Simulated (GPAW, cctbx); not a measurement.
# SnAu: what bonding does to one electron reflection, worked out

SnAu, P6_3/mmc (no. 194), a = 3.7377 Å, b = 3.7377 Å, c = 7.8445 Å, α = 90.00°, β = 90.00°, γ = 120.00°.

```
atom  mult.    x    y    z
 Au1      2  1/3  2/3  1/4
 Sn1      2    0    0    0
```

The structure was built from the NiAs structure type, with a starting volume within about 10 % of a database entry's, and then relaxed; it need not be the stable form.

A DFT run (GPAW, PBE, 450 eV, 7×7×3 k-points (along the axes of the calculation cell), Fermi–Dirac width 0.1 eV) gives the static X-ray structure factor of 002 as 56.700 e for the conventional cell; superposed free atoms give 56.773 e. **Problem.** Find the Fourier component V of the crystal potential and the two-beam extinction distance at 80 kV in both cases.

### 1. Geometry

The cell volume is Ω = 94.91 Å³ and d(002) = 3.9223 Å, so g = 1/d = 0.2550 Å⁻¹.

### 2. The nuclei

Electrons feel nuclei as well as electrons, so the nuclear charges are summed with the same phases.

Phase sums Σ exp(2πi h·x), turned so that the total is real and positive: Au +2.000, Sn -2.000. Then F_Z = 79 × (+2.000) + 50 × (-2.000) = 58.00 e. The electron term has the same sign for this reflection.

### 3. Mott–Bethe

Poisson's equation, term by term, gives V = (e/4πε₀)(F_Z − F)/(πΩg²), with e/4πε₀ = 14.3996 V Å.

The prefactor is 14.3996 × 3.9223²/(π × 94.91) = 0.74299 V per electron. Free atoms: (58.00 − 56.773) × 0.74299 = 0.912 V. Crystal: (58.00 − 56.700) × 0.74299 = 0.966 V. F changes by -0.13 % and V by +5.9 %: the same 0.07 e is measured against F_Z − F = 1.2 e in place of F = 56.8 e.

### 4. Extinction distance

In the two-beam case ξ = 1/(λU) with U = 2γm₀eV/h², that is ξ = 150.41 V Å²/(γλV).

At 80 kV, λ = 0.04176 Å and γ = 1.1566. Free atoms: ξ = 3416 Å. Crystal: ξ = 3224 Å. The thickness fringes go as sin²(πt/ξ), so the two patterns slip by a quarter of a period when t|1/ξ₁ − 1/ξ₀| = 1/4, at t ≈ 1436 nm, thicker than usual samples. Thermal motion, absorption and many-beam coupling, left out here, change a real pattern.

### 5. Answer

V(002) is 0.97 V against 0.91 V, and ξ is 3224 against 3416 Å. Limits: static atoms, two beams.

Measured cost of the runs behind these results (SnAu), on shared hosts:

| program | run | level | atoms | k-mesh | cutoff | hardware | wall time |
| --- | --- | --- | --- | --- | --- | --- | --- |
| GPAW | relaxation | PBE | 4 | 6×6×3 | 570 eV | 4 MPI ranks of Arm Neoverse N1 | 4 min |
| GPAW | SCF and density | PBE | 4 | 7×7×3 | 450 eV | 4 MPI ranks of Arm Neoverse N1 | 16 s |
| cctbx | structure factors | – | – | – | – | 1 thread of Arm Neoverse N1 | 0.4 s |

Each time is that of one step. Some steps read the files of earlier runs, which need not all be listed here.

[Outputs are excerpts: Python notices, other lines and further rows are left out; steps that failed or that the build refused (PBEsol, TPSS) are not shown.]

[Logs are printed without paths, hosts, clocks, repeated set-up lines and the standing remarks that a program may print on its own settings, such as how far it seeks lower states.]
